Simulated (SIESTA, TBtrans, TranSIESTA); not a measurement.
# 2 layers of MgO(001) between V(100) leads: electron transport, part 3 of 6

How does 2 layers of MgO(001) between V(100) leads carry current as the voltage rises? The current runs along the third cell vector; the first and last atoms are layers of the leads.

SIESTA 5.4.2, TranSIESTA 5.4.2 and TBtrans 5.4.2; PBEsol, numerical atomic orbitals (SZP), PseudoDojo norm-conserving files converted to PSML; Green functions with half-infinite leads (the session's first sound run).

So far. Step 2 (The electrode): SIESTA lists orbital radii in bohr. The longest on the lead's atoms, 7.31 bohr, is 3.87 Å, so two such orbitals overlap up to 7.74 Å; the nearest atoms of layers two apart are 10.68 Å apart. The projectors of the pseudopotentials let the Hamiltonian reach a little farther than the overlap. Step 3 (The junction at zero bias, case first run): The open region is not held to a fixed charge; it ends 0.0022 electron under neutrality, which is small.

### Step 4. T(E) at 0 V, case first run

This step: PBEsol, numerical atomic orbitals (SZP), PseudoDojo norm-conserving files converted to PSML; open system by non-equilibrium Green functions (TBtrans 5.4.2).

With the Hamiltonian fixed, the transmission follows on an energy grid along the real axis; no further self-consistency is needed.

TBT.fdf reads:

```
TS.Voltage 0 eV
%block TBT.k
  18 0 0 0.0
  0 18 0 0.0
  0 0 1 0.0
%endblock TBT.k
%block TBT.Contour.line
  from -1.02 eV to 1.02 eV
  delta 0.04 eV
  method mid-rule
%endblock TBT.Contour.line
TBT.T.Bulk true
TBT.DOS.Gf true
TBT.T.Eig 0
TBT.Elecs.Eta 0.0001 eV
%include DEV.fdf
```

Run with:

```sh
OMP_NUM_THREADS=1 mpirun -n 4 tbtrans TBT.fdf > main.tbt0.out
```

The log of the run:

```text
[set-up: chosen lines alone; mixer, timer, moment and ruler lines and repeats of a warning are left out throughout]
                           *  WELCOME TO TBtrans  *
reinit: Reading from file TBT.fdf
reinit: System Label: DEV
tbt: Number of transport k-points = 164
tbt: Electronic temperature (reference)             =  300.0000 K
tbt: No applied bias
tbt:           >> Electrodes <<
tbt: >> Left
tbt:   Chemical shift                               =    0.000000 eV
tbt:   Electronic temperature                       =  300.000000 K
tbt:   Electrode self-energy imaginary Eta          =  0.1000E-03 eV
tbt: >> Right
tbt:   Chemical shift                               =    0.000000 eV
tbt:   Electronic temperature                       =  300.000000 K
tbt:   Electrode self-energy imaginary Eta          =  0.1000E-03 eV
ts:              >> TBtrans contour <<
 Left principal cell is perfect!
 Right principal cell is perfect!
Region (8): [A]-device
  [ 7 -- 14 ]
  [ 1 -- 6 ]
  [ 15 -- 20 ]
  [ 10 -- 14 ]
Region (2): [TRI] device region
tbt: [memory] sum of electrode and sparse: 6.058 MB
tbt: Estimated file size of DEV.TBT.nc: 7.826 MB
[...]
Currents (ensure entire Fermi function window):
Left -> Right, V [V] / I [A]:  0.00000     V /  0.00000     A
Left -> Right, V [V] / P [W]:  0.00000     V /  0.00000     W
```

It took 1.8 min on 4 MPI ranks of Arm Neoverse V1, shared host; peak memory 0.19 GiB.

This step gave:

```
transmission at the Fermi level : 0.05635
open channels of the lead       : 2.562
conductance                     : 0.05805 G₀
conductance per area            : 5.03e13 S/m²
```

One spin. Transmission against energy, zero at the Fermi level:

energy (eV), transmission and a bar:
```
   -1.000      0.013 ##
   -0.960      0.026 ######
   -0.880      0.018 ###
   -0.840      0.019 ####
   -0.800      0.022 ####
   -0.720      0.045 ###########
   -0.680      0.035 ########
   -0.640      0.038 #########
   -0.560      0.042 ##########
   -0.520      0.053 #############
   -0.480      0.054 ##############
   -0.440      0.040 ##########
   -0.400      0.072 ###################
   -0.360      0.064 #################
   -0.280      0.078 #####################
   -0.240      0.060 ################
   -0.200      0.055 ##############
   -0.120      0.050 ############
   -0.080      0.055 ##############
   -0.040      0.062 ################
    0.000      0.056 ##############
    0.040      0.053 #############
    0.080      0.064 #################
    0.120      0.110 ##############################
    0.200      0.099 ###########################
    0.240      0.094 #########################
    0.280      0.064 #################
    0.360      0.022 ####
    0.400      0.055 ##############
    0.440      0.007 
    0.520      0.012 #
    0.560      0.017 ###
    0.640      0.012 #
    0.680      0.010 #
    0.720      0.010 #
    0.800      0.020 ####
    0.840      0.027 ######
    0.880      0.028 ######
    0.960      0.018 ###
    1.000      0.015 ##
```

At the mean Fermi level; k in fractions of b1, b2. Transmission by k, the first 40 of 164 rows:

```csv
k1,k2,weight,t
-0.4444,0,0.006173,0.03207
-0.3889,0,0.006173,0.03506
-0.3333,0,0.006173,0.3353
-0.2778,0,0.006173,0.997
-0.2222,0,0.006173,0.03065
-0.1667,0,0.006173,0.003324
-0.1111,0,0.006173,0.001242
-0.05556,0,0.006173,6.11e-5
0,0,0.003086,2.20e-7
0.5,0,0.003086,0.0563
-0.4444,0.05556,0.006173,0.06725
-0.3889,0.05556,0.006173,0.06638
-0.3333,0.05556,0.006173,0.1916
-0.2778,0.05556,0.006173,0.4114
-0.2222,0.05556,0.006173,0.08892
-0.1667,0.05556,0.006173,0.004673
-0.1111,0.05556,0.006173,0.01602
-0.05556,0.05556,0.006173,2.80e-5
0,0.05556,0.006173,6.11e-5
0.05556,0.05556,0.006173,2.80e-5
0.1111,0.05556,0.006173,0.01602
0.1667,0.05556,0.006173,0.004673
0.2222,0.05556,0.006173,0.08892
0.2778,0.05556,0.006173,0.4114
0.3333,0.05556,0.006173,0.1916
0.3889,0.05556,0.006173,0.06638
0.4444,0.05556,0.006173,0.06725
0.5,0.05556,0.006173,0.0864
-0.4444,0.1111,0.006173,0.1007
-0.3889,0.1111,0.006173,0.07745
-0.3333,0.1111,0.006173,0.07932
-0.2778,0.1111,0.006173,0.04785
-0.2222,0.1111,0.006173,0.01632
-0.1667,0.1111,0.006173,0.001894
-0.1111,0.1111,0.006173,0.03637
-0.05556,0.1111,0.006173,0.01602
0,0.1111,0.006173,0.001242
0.05556,0.1111,0.006173,0.01602
0.1111,0.1111,0.006173,0.03637
0.1667,0.1111,0.006173,0.001894
```

Mulliken DOS an atom, one spin over height of the atomic layer and energy from the Fermi level.

Values in states/eV, 22 rows by 6 columns, each cell a mean:
```
0.11 0.30 0.01 0.01 0.30 0.11
0.11 0.35 0.02 0.02 0.35 0.11
0.12 0.41 0.02 0.02 0.41 0.12
0.13 0.48 0.02 0.02 0.48 0.13
0.15 0.55 0.02 0.02 0.55 0.15
0.19 0.67 0.02 0.02 0.67 0.19
0.41 1.42 0.05 0.05 1.42 0.41
0.42 1.12 0.03 0.03 1.12 0.42
0.67 1.77 0.04 0.04 1.77 0.67
0.55 1.58 0.04 0.04 1.58 0.55
0.51 1.00 0.03 0.03 1.00 0.51
0.56 0.81 0.02 0.02 0.81 0.56
0.61 0.76 0.02 0.02 0.76 0.61
0.72 0.82 0.03 0.03 0.82 0.72
0.71 0.80 0.03 0.03 0.80 0.71
0.70 0.73 0.02 0.02 0.73 0.70
0.85 0.93 0.04 0.04 0.93 0.85
0.71 0.66 0.02 0.02 0.66 0.71
0.81 0.70 0.02 0.02 0.70 0.81
0.75 0.64 0.02 0.02 0.64 0.75
0.73 0.62 0.02 0.02 0.62 0.73
0.79 0.66 0.02 0.02 0.66 0.79
```
Columns: height of the atomic layer (Å) from 9.72 to 19.1 (not evenly spaced); rows upwards: energy from the Fermi level (eV) from -1 to 1.

One spin. Table of open channels of the lead by energy, zero at the Fermi level:

energy (eV), open channels of the lead and a bar from the least value:
```
   -1.000       2.03 ##################
   -0.920       2.20 #####################
   -0.880       2.20 #####################
   -0.800       2.10 ###################
   -0.720       2.37 ########################
   -0.640       2.33 #######################
   -0.600       2.13 ####################
   -0.520       2.19 #####################
   -0.440       2.34 #######################
   -0.360       2.47 #########################
   -0.320       2.55 ##########################
   -0.240       2.78 ##############################
   -0.160       2.62 ############################
   -0.120       2.62 ############################
   -0.040       2.57 ###########################
    0.000       2.56 ###########################
    0.040       2.40 ########################
    0.120       2.23 #####################
    0.160       2.06 ###################
    0.240       1.95 #################
    0.320       1.66 ############
    0.360       1.60 ###########
    0.440       1.14 ####
    0.520       1.13 ####
    0.600       1.04 ###
    0.640       1.08 ###
    0.720       0.98 ##
    0.800       0.88 
    0.880       0.88 
    0.920       0.94 #
    1.000       0.97 #
```

One spin; device region. Density of states, device against energy, zero at the Fermi level; read off at these points:

energy (eV), density of states, device (states/eV) and a bar from the least value:
```
   -1.000       2.93 ############
   -0.920       2.87 ###########
   -0.880       2.75 ###########
   -0.800       2.83 ###########
   -0.720       3.48 ###############
   -0.640       2.95 ############
   -0.600       2.72 ###########
   -0.520       4.76 ######################
   -0.440       2.78 ###########
   -0.360       3.07 #############
   -0.320       2.96 ############
   -0.280       3.48 ###############
   -0.240       3.05 ############
   -0.160       2.89 ###########
   -0.120       2.70 ##########
   -0.040       2.79 ###########
    0.000       2.86 ###########
    0.040       2.98 ############
    0.120       4.45 ####################
    0.160       4.45 ####################
    0.200       5.37 ##########################
    0.240       5.15 ########################
    0.320       3.09 #############
    0.360       2.55 ##########
    0.400       6.15 ##############################
    0.440       2.03 #######
    0.520       1.80 #####
    0.600       1.46 ###
    0.640       1.46 ###
    0.720       1.22 ##
    0.800       1.12 #
    0.880       1.02 #
    0.920       0.92 
    1.000       0.87
```

The conductance is 0.0581 G0. By hand: With G0 = 2e²/h = 77.48 µS, G = 0.0581 × 77.48 µS = 4.50 µS, a resistance of 222 kΩ a cell. Per area that is a resistance of 0.0199 Ω µm².

(Part 3 of 6 ends here.)

[Logs are printed without paths, hosts, clocks, repeated set-up lines and the standing remarks that a program may print on its own settings, such as how far it seeks lower states.]

[Hosts, paths, dates, database ids (printed as entryN), source tags and the programs' standing remarks are cut or masked in the printed files.]

[The hand estimate by Mott's formula is printed only where it lies within 25 % of the full integral.]
